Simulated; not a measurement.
# Na on Al(111): change of the work function

Aim: the work function of Al(111) at several coverages of Na (hcp site), and the dipole that each adsorbate carries.

Calculated with an electronic-structure code; plane-wave DFT, PBE, built-in PAW, in the first sound run; inputs show where later runs differ.

## 1. Set-up

The cell holds 4 atoms: 4 Al. Its edges and angles: a = 2.864 Å, b = 2.864 Å, c = 25.015 Å, α = 90.0°, β = 90.0°, γ = 60.0°. Vacuum lies along c.

## 2. The clean slab

The bare slab comes first, as the zero from which every change is counted. The two lowest layers are held at bulk places and the upper ones relax. The dipole correction removes the false field that a one-sided slab makes across the periodic vacuum, so each face gets a flat vacuum level of its own.

input.yaml reads:

```yaml
crystal:
  lattice:
    - [2.8637824638, 0.0, 0.0]
    - [1.4318912319, 2.4801083646, 0.0]
    - [0.0, 0.0, 25.0148057707]
  atoms:
    - { symbol: Al, position: [0.0, 0.0, 0.3597869231] }
    - { symbol: Al, position: [0.3333333333, 0.3333333333, 0.4532623077] }
    - { symbol: Al, position: [0.6666666667, 0.6666666667, 0.5467376923] }
    - { symbol: Al, position: [0.0, 0.0, 0.6402130769] }
kpoints:
  mp_grid: { grid: [12, 12, 1] }
hamiltonian:
  xc: pbe
scf:
  occupations: { method: fermi_dirac, width: 0.1 }
  convergence: { dr2_threshold: 1.0e-08 }
efield:
  axis: 3
  dipole_correction: true
  ramp_position: 0.97
  ramp_width: 0.06
relax:
  f_tol: 0.02
  max_steps: 60
  constraints: [{ sites: [0, 1] }]
output:
  write_potential: true
  write_density: true
  volumetric_format: npy
```

Launch:

```
$ dft run input.yaml --threads 2 --pin off --max-ram 3072MiB --backend cpu --events-out ev --progress --plain --runs-dir out
```

Numbers of over 12 decimals in the logs are rounded to 6 here.

What it wrote:

```text
Engine: dft, aarch64-unknown-linux-gnu
Pseudopotentials: kind: paw
Pseudopotential: Al, paw, valence charge 3, recommended cutoff 420 eV (normal), Al.paw
Functional definition: PBE
  parameter kappa = 0.804
  parameter beta = 0.066725
  exchange = pbe_x(kappa = kappa, mu = beta*pi^2/3)
  correlation = pbe_c(beta = beta)
Crystal: 4 atoms, lattice volume = 177.667 Å³
Basis set: ecut = 420 eV, 3467 PW (Γ), exchange–correlation on 40×40×360 points (8 copies of the dense FFT grid, shifted against one another)
Bands: 10, of which v1, the nominal top of the filled ones, is band 6 counted from 1 (5 counted from 0)
Symmetry: 6 space group operations
k-points: 19 of 144 (time reversal used)
Non-local potential: Al, projectors of the file, l = 0: 2, l = 1: 2, l = 2: 1
PAW form: soft (Blöchl's): semilocal exchange-correlation on the pseudo side does not see the compensation charge
PAW one-centre angular grid: Al, 110 points (default); XC on 64 Gauss nodes
Initial density: superposition of atomic densities (neutral atoms: chi_scale 0, normalization atom), corrected by the library's trained network
Initial wavefunctions: pseudopotential atomic-orbital guess
Functional: x = pbe(κ = 0.804, μ = 0.219515), c = pbe(β = 0.066725)
SCF iter   1: F=—  HF=-2149.281065 eV  |F-HF|=—  |Δ(HF+E_count)|=         —  Δρ=1.37e-3  dr2=4.13e-2  ethr=1.77e-3  p=-0.000 e·Å  D=-1.79e-14 V/Å  ΔV_dip=0.00 eV  dr2_dipole=1.23e-6  V_vac-E_F(+/−)=3.96/3.96 eV  ⟨swp⟩=8.2  Hψ=1709  notcnv=0
efield: sawtooth ramp at fractional position 0.9700 (set: `efield.ramp_position`, or a place that a band, a saddle search or an elastic batch's reference lends), width 0.0600; the density the first Hamiltonian is built on has a dipole p = -0.000 e·Å; the dipole correction subtracts the counter field D = -1.79e-14 V/Å, which shifts the + side's vacuum level by +0.00 eV against the − side's; the planar-averaged density in the ramp window peaks in size at 6.8e-6 e/Å³
preconditioner: auto → LDOS  [metal: Δε(μ)=0.035 eV  Ē_g=6.481 eV  σ=0.100 eV  W_gap=0.09  n_scr=12 (ndim 8)  ℏωp=9.7 eV  f_vac=0.517  D(μ)=1.93/eV (n_scr^D=10)  β→1.0]
SCF iter   2: F=—  HF=-2149.278663 eV  |F-HF|=—  |Δ(HF+E_count)|=   2.40e-3  Δρ=4.15e-4  dr2=5.50e-4  ethr=3.44e-4  p=-0.000 e·Å  D=-2.16e-5 V/Å  ΔV_dip=0.00 eV  dr2_dipole=9.75e-7  V_vac-E_F(+/−)=4.05/4.05 eV  ⟨swp⟩=1.4  Hψ=364  notcnv=0
SCF iter   3: F=—  HF=-2149.278781 eV  |F-HF|=—  |Δ(HF+E_count)|=   1.18e-4  Δρ=1.46e-4  dr2=1.74e-4  ethr=4.59e-6  p=-0.000 e·Å  D=-1.14e-5 V/Å  ΔV_dip=0.00 eV  dr2_dipole=2.68e-9  V_vac-E_F(+/−)=4.05/4.05 eV  ⟨swp⟩=2.3  Hψ=349  notcnv=0
SCF iter   4: F=—  HF=-2149.278775 eV  |F-HF|=—  |Δ(HF+E_count)|=   6.25e-6  Δρ=2.72e-5  dr2=6.01e-6  ethr=1.45e-6  p=-0.000 e·Å  D=-4.98e-6 V/Å  ΔV_dip=0.00 eV  dr2_dipole=2.20e-9  V_vac-E_F(+/−)=4.05/4.05 eV  ⟨swp⟩=2.6  Hψ=311  notcnv=0
SCF iter   5: F=—  HF=-2149.278723 eV  |F-HF|=—  |Δ(HF+E_count)|=   5.25e-5  Δρ=8.22e-6  dr2=2.22e-7  ethr=5.01e-8  p=-0.000 e·Å  D=-2.02e-6 V/Å  ΔV_dip=0.00 eV  dr2_dipole=6.48e-11  V_vac-E_F(+/−)=4.05/4.05 eV  ⟨swp⟩=2.3  Hψ=315  notcnv=0
SCF iter   6: F=—  HF=-2149.278723 eV  |F-HF|=—  |Δ(HF+E_count)|=   3.20e-7  Δρ=1.90e-6  dr2=2.67e-8  ethr=1.85e-9  p=-0.000 e·Å  D=-6.66e-7 V/Å  ΔV_dip=0.00 eV  dr2_dipole=4.13e-15  V_vac-E_F(+/−)=4.05/4.05 eV  ⟨swp⟩=2.4  Hψ=314  notcnv=0
SCF iter   7: F=-2149.278723 eV  HF=-2149.278723 eV  |F-HF|=4.15e-9  |Δ(HF+E_count)|=   1.70e-8  Δρ=3.92e-7  dr2=9.37e-10  ethr=8.33e-11  p=-0.000 e·Å  D=-7.30e-8 V/Å  ΔV_dip=0.00 eV  dr2_dipole=1.46e-13  V_vac-E_F(+/−)=4.05/4.05 eV  ⟨swp⟩=9.1  Hψ=1233  notcnv=0
SCF 1 converged in 7 iterations: F = -2149.278723 eV  dr2 = 9.37e-10
  greatest PAW one-centre occupation: 0.462 electrons in one spin orbital (limit 2), on the Al atom at site 0 (counted from 0), in its partial waves of l = 0
relax step   1: F+E_penalty+E_count = -2149.27872285 eV  Δ(F+E_penalty+E_count) = +0.000e0 eV  max|allowed force component| = 1.320e-1 eV/Å  Δτ_max = 0.0000 Å  (7 SCF iters, accepted)
Initial density: handed on by an earlier stage of this run
Initial wavefunctions: those handed on with the density
iter 1 solved again at ethr=3.27e-4 eV; its pass at ethr=3.10e-3 eV (dr2=3.92e-2 eV) is discarded
SCF iter   1: F=—  HF=-2149.285072 eV  |F-HF|=—  |Δ(HF+E_count)|=         —  Δρ=1.34e-3  dr2=3.83e-2  ethr=3.27e-4  p=-0.000 e·Å  D=-7.52e-8 V/Å  ΔV_dip=0.00 eV  dr2_dipole=4.72e-3  V_vac-E_F(+/−)=4.05/4.05 eV  ⟨swp⟩=1.2  Hψ=1170  notcnv=0
efield: sawtooth ramp at fractional position 0.9700 (set: `efield.ramp_position`, or a place that a band, a saddle search or an elastic batch's reference lends), width 0.0600; the density the first Hamiltonian is built on has a dipole p = -0.000 e·Å; the dipole correction subtracts the counter field D = -7.52e-8 V/Å, which shifts the + side's vacuum level by +0.00 eV against the − side's; the planar-averaged density in the ramp window peaks in size at 1.7e-7 e/Å³
preconditioner: auto → LDOS  [metal: Δε(μ)=0.063 eV  Ē_g=6.503 eV  σ=0.100 eV  W_gap=0.15  n_scr=12 (ndim 8)  ℏωp=9.7 eV  f_vac=0.521  D(μ)=1.95/eV (n_scr^D=10)  β→1.0]
SCF iter   2: F=—  HF=-2149.281980 eV  |F-HF|=—  |Δ(HF+E_count)|=   3.09e-3  Δρ=4.25e-4  dr2=1.25e-3  ethr=3.19e-4  p=0.000 e·Å  D=1.82e-7 V/Å  ΔV_dip=-0.00 eV  dr2_dipole=2.59e-4  V_vac-E_F(+/−)=4.03/4.03 eV  ⟨swp⟩=2.1  Hψ=258  notcnv=0
SCF iter   3: F=—  HF=-2149.281849 eV  |F-HF|=—  |Δ(HF+E_count)|=   1.31e-4  Δρ=1.92e-4  dr2=2.96e-4  ethr=1.04e-5  p=0.000 e·Å  D=6.48e-5 V/Å  ΔV_dip=-0.00 eV  dr2_dipole=1.61e-6  V_vac-E_F(+/−)=4.02/4.02 eV  ⟨swp⟩=2.4  Hψ=337  notcnv=0
SCF iter   4: F=—  HF=-2149.281822 eV  |F-HF|=—  |Δ(HF+E_count)|=   2.67e-5  Δρ=2.12e-5  dr2=3.32e-6  ethr=2.46e-6  p=0.000 e·Å  D=8.41e-5 V/Å  ΔV_dip=-0.00 eV  dr2_dipole=8.88e-8  V_vac-E_F(+/−)=4.02/4.02 eV  ⟨swp⟩=2.3  Hψ=272  notcnv=0
SCF iter   5: F=—  HF=-2149.281817 eV  |F-HF|=—  |Δ(HF+E_count)|=   5.30e-6  Δρ=7.09e-6  dr2=1.97e-7  ethr=2.77e-8  p=0.000 e·Å  D=7.28e-5 V/Å  ΔV_dip=-0.00 eV  dr2_dipole=1.99e-8  V_vac-E_F(+/−)=4.02/4.02 eV  ⟨swp⟩=2.4  Hψ=343  notcnv=0
SCF iter   6: F=—  HF=-2149.281817 eV  |F-HF|=—  |Δ(HF+E_count)|=   1.41e-7  Δρ=1.36e-6  dr2=1.11e-8  ethr=1.64e-9  p=0.000 e·Å  D=6.54e-5 V/Å  ΔV_dip=-0.00 eV  dr2_dipole=2.37e-11  V_vac-E_F(+/−)=4.02/4.02 eV  ⟨swp⟩=2.5  Hψ=297  notcnv=0
SCF iter   7: F=-2149.281817 eV  HF=-2149.281817 eV  |F-HF|=2.26e-9  |Δ(HF+E_count)|=   5.33e-9  Δρ=3.42e-7  dr2=9.00e-10  ethr=8.33e-11  p=0.000 e·Å  D=6.31e-5 V/Å  ΔV_dip=-0.00 eV  dr2_dipole=5.33e-14  V_vac-E_F(+/−)=4.02/4.02 eV  ⟨swp⟩=9.1  Hψ=1236  notcnv=0
SCF 2 converged in 7 iterations: F = -2149.281817 eV  dr2 = 9.00e-10
  greatest PAW one-centre occupation: 0.463 electrons in one spin orbital (limit 2), on the Al atom at site 3 (counted from 0), in its partial waves of l = 0
relax step   2: F+E_penalty+E_count = -2149.28181683 eV  Δ(F+E_penalty+E_count) = -3.094e-3 eV  max|allowed force component| = 5.697e-2 eV/Å  Δτ_max = 0.0619 Å  (7 SCF iters, accepted)
SCF iter   1: F=—  HF=-2149.282212 eV  |F-HF|=—  |Δ(HF+E_count)|=         —  Δρ=2.15e-4  dr2=1.06e-3  ethr=4.10e-5  p=0.000 e·Å  D=6.31e-5 V/Å  ΔV_dip=-0.00 eV  dr2_dipole=1.83e-4  V_vac-E_F(+/−)=4.02/4.02 eV  ⟨swp⟩=2.3  Hψ=665  notcnv=0
efield: sawtooth ramp at fractional position 0.9700 (set: `efield.ramp_position`, or a place that a band, a saddle search or an elastic batch's reference lends), width 0.0600; the density the first Hamiltonian is built on has a dipole p = 0.000 e·Å; the dipole correction subtracts the counter field D = 6.31e-5 V/Å, which shifts the + side's vacuum level by -0.00 eV against the − side's; the planar-averaged density in the ramp window peaks in size at 5.2e-8 e/Å³
preconditioner: auto → LDOS  [metal: Δε(μ)=0.068 eV  Ē_g=6.492 eV  σ=0.100 eV  W_gap=0.16  n_scr=12 (ndim 8)  ℏωp=9.7 eV  f_vac=0.520  D(μ)=1.91/eV (n_scr^D=10)  β→1.0]
SCF iter   2: F=—  HF=-2149.282106 eV  |F-HF|=—  |Δ(HF+E_count)|=   1.05e-4  Δρ=1.28e-4  dr2=8.40e-5  ethr=8.82e-6  p=0.000 e·Å  D=7.97e-5 V/Å  ΔV_dip=-0.00 eV  dr2_dipole=8.18e-7  V_vac-E_F(+/−)=4.02/4.02 eV  ⟨swp⟩=1.6  Hψ=363  notcnv=0
SCF iter   3: F=—  HF=-2149.282096 eV  |F-HF|=—  |Δ(HF+E_count)|=   1.06e-5  Δρ=2.29e-5  dr2=9.96e-6  ethr=7.00e-7  p=-0.000 e·Å  D=-1.38e-5 V/Å  ΔV_dip=0.00 eV  dr2_dipole=1.95e-6  V_vac-E_F(+/−)=4.02/4.02 eV  ⟨swp⟩=2.7  Hψ=381  notcnv=0
SCF iter   4: F=—  HF=-2149.282096 eV  |F-HF|=—  |Δ(HF+E_count)|=   1.92e-7  Δρ=5.61e-6  dr2=6.74e-7  ethr=8.30e-8  p=-0.000 e·Å  D=-3.55e-5 V/Å  ΔV_dip=0.00 eV  dr2_dipole=1.17e-7  V_vac-E_F(+/−)=4.02/4.02 eV  ⟨swp⟩=1.4  Hψ=224  notcnv=0
SCF iter   5: F=-2149.282096 eV  HF=-2149.282096 eV  |F-HF|=7.79e-9  |Δ(HF+E_count)|=   4.76e-8  Δρ=9.72e-7  dr2=3.57e-9  ethr=8.33e-11  p=-0.000 e·Å  D=-4.17e-5 V/Å  ΔV_dip=0.00 eV  dr2_dipole=4.91e-10  V_vac-E_F(+/−)=4.02/4.02 eV  ⟨swp⟩=8.5  Hψ=1456  notcnv=0
SCF 3 converged in 5 iterations: F = -2149.282096 eV  dr2 = 3.57e-9
  greatest PAW one-centre occupation: 0.463 electrons in one spin orbital (limit 2), on the Al atom at site 0 (counted from 0), in its partial waves of l = 0
relax step   3: F+E_penalty+E_count = -2149.28209604 eV  Δ(F+E_penalty+E_count) = -2.792e-4 eV  max|allowed force component| = 2.389e-3 eV/Å  Δτ_max = 0.0093 Å  (5 SCF iters, accepted)
NSCF: frozen V_eff on 19 k-points
the band table was solved once a step of the walk had ended and its energy, with any forces and stress, was formed, with the checks that follow a solve (2035 applications of the Hamiltonian). They found nothing against the state; the energy, forces and stress were not computed again (output.eigenvalues in the input reference)
WARN: The input density's exchange-correlation potential varies sharply where the density is thin. Do not read a vacuum level from v_tot or v_xc, or from such a field of the output density. On a cell that repeats whose density bears no net charge and no dipole along the vacuum's axis use v_es (v_loc + v_h of the components); under efield.dipole_correction with no amplitude use v_es + v_field, which holds any external [...]
SCF converged after 5 iterations
Free energy (F): -2149.282096 eV
Harris-Foulkes:  -2149.282096 eV  (|F-HF|=7.79e-9)
Internal energy: -2149.219587 eV  (E = F + TS)
E sigma→0 (E₀):  -2149.250841 eV
Entropy (-TS):   -0.062509 eV (-15.627 meV/atom)
Fermi energy:    0.479266 eV
Dipole field:    D = -0.000073 V/Å  (p = -0.000072 e·Å, saw-weighted, corrected)
Work function:   Φ+ = 4.0205 eV   Φ− = 4.0187 eV
Levels:          The Fermi level and band energies are counted from a zero that moves with the ramp; work functions are not
--- Per-component energies (eV) ---
  E_band       = -44.413710
  E_kinetic    = 87.546440
  E_local      = -3014.590194  (includes V_loc(G=0)·N_el)
  E_nonlocal   = 41.703702
  E_hartree    = 1484.218628
  E_xc         = -156.809171
  E_vxc        = -112.957825  (∫ρ·V_xc dr)
  E_paw        = -1869.225999  (= ΣΔE_a)
  E_vpaw       = -14.554873  (= ΣTr[D̂ρ^β])
  E_aug_tail   = -0.000009  (compensation charges beyond the density's cutoff)
  E_efield     = 0.000000  (sawtooth field / dipole correction)
  E_vefield    = -0.000024  (∫n·V_field dr)
  E_ewald      = 1277.937017
  E_smearing   = -0.062509  (= −TS)
  E_closure    = -0.000000  (closes the sum)
  Σ components = -2149.282096   (vs F -2149.282096, Δ=0.00e0)
--- Forces (eV/Å), atoms counted from 1 ---
  atom   1  Al    -0.00000000     0.00000000     0.01001900
  atom   2  Al    -0.00000000     0.00000000    -0.01099822
  atom   3  Al     0.00000000    -0.00000000    -0.00139935
  atom   4  Al    -0.00000000    -0.00000000     0.00238930
  max |Σ_I F_I| component: 1.07e-5 eV/Å
--- Band table (eV; the first three rows and the last of 19) ---
  k-point 0: bands = ["-10.3221", "-9.2285", "-7.6200", "-5.3461", "-2.8883", "0.0394", "2.5925", "4.0136", "4.4355", "5.4494"]
  k-point 1: bands = ["-10.1555", "-9.0628", "-7.4556", "-5.1818", "-2.7320", "0.1950", "2.7478", "4.1769", "4.6017", "5.6108"]
  k-point 2: bands = ["-9.6568", "-8.5668", "-6.9634", "-4.6912", "-2.2635", "0.6555", "3.1920", "4.6420", "5.0801", "5.6506"]
  k-point 18: bands = ["-2.6054", "-2.5276", "-2.5272", "-1.6010", "-1.5972", "-1.4746", "-0.1635", "-0.1632", "0.8321", "2.3628"]
--- Relaxed structure (3 steps of the walk, 3 accepted, 0 SCFs on fresh bases) ---
  F+E_penalty+E_count = -2149.28209604 eV   max|allowed force component| = 2.389e-3 eV/Å
  atoms:
    - { symbol: Al, position: [0.0, 0.0, 0.3597869231] }
    - { symbol: Al, position: [0.333333, 0.333333, 0.453262] }
    - { symbol: Al, position: [0.666667, 0.666667, 0.544636] }
    - { symbol: Al, position: [0, 0, 0.637923] }
```

The job ended after 9.7 s (2 threads of Arm Neoverse N1, shared host; peak memory 0.35 GiB).

The steps of the relaxation:

```
step  energy less that of the first step (eV)  largest force component (eV/Å)
   1                                   0.0000                          0.1320
   2                                  -0.0031                          0.0570
   3                                  -0.0034                          0.0024
```

The run keeps the 6 symmetry operations that it works with, so distortions that break them were not tested.

The atoms that moved most (Å):

```
atom     dx     dy      dz  length
 Al4  0.000  0.000  -0.057   0.057
 Al3  0.000  0.000  -0.053   0.053
```

The relaxed structure:

```xyz
4
Lattice="2.8638 0.0000 0.0000 1.4319 2.4801 0.0000 0.0000 0.0000 25.0148" Properties=species:S:1:pos:R:3
Al    0.0000    0.0000    9.0000
Al    1.4319    0.8267   11.3383
Al    2.8638    1.6534   13.6240
Al    0.0000    0.0000   15.9575
```

Numbers from this step:

- energy at zero smearing: -2149.2508 eV
- work function, upper face: 4.021 eV
- dipole along the normal: -7.20e-5 e·Å

Running mean over 2.338 Å of the planar mean; the ramp of the sawtooth is left out. Electron's electrostatic potential energy less the Fermi level against z:

```
z (Å)  electron's electrostatic potential energy less the Fermi level (eV)
  3.5                                                                 4.02
  4.0                                                                 4.02
  4.5                                                                 4.02
  5.0                                                                 4.01
  5.5                                                                 3.99
  6.0                                                                 3.92
  6.5                                                                 3.69
  7.0                                                                 2.91
  7.5                                                                0.996
  8.0                                                                -1.37
  8.5                                                                -3.48
  9.0                                                                -4.40
  9.5                                                                -4.56
 10.0                                                                -4.58
 10.5                                                                -4.60
 11.0                                                                -4.61
 11.5                                                                -4.65
 12.0                                                                -4.78
 12.5                                                                -4.81
 13.0                                                                -4.77
 13.5                                                                -4.65
 14.0                                                                -4.62
 14.5                                                                -4.62
 15.0                                                                -4.59
 15.5                                                                -4.56
 16.0                                                                -4.37
 16.5                                                                -3.33
 17.0                                                                -1.17
 17.5                                                                 1.19
 18.0                                                                 3.02
 18.5                                                                 3.72
 19.0                                                                 3.93
 19.5                                                                 3.99
 20.0                                                                 4.01
 20.5                                                                 4.02
 21.0                                                                 4.02
 21.5                                                                 4.02
```

The relaxation took 3 steps and lowered the energy by 0.0034 eV; the largest force on the free atoms ends at 0.0024 eV/Å.

The work function of the upper face is 4.02 eV.

(Continued in part 2 of 4.)

[Logs are printed without paths, hosts, clocks, repeated set-up lines and the standing remarks that a program may print on its own settings, such as how far it seeks lower states.]

[Hosts, paths, dates, database ids (printed as entryN), source tags and the programs' standing remarks are cut or masked in the printed files.]

[Maps of the electrostatic potential energy from the program leave out the sawtooth potential of an applied field or a dipole correction, so their vacuum need not be flat; planar profiles and work functions include it.]
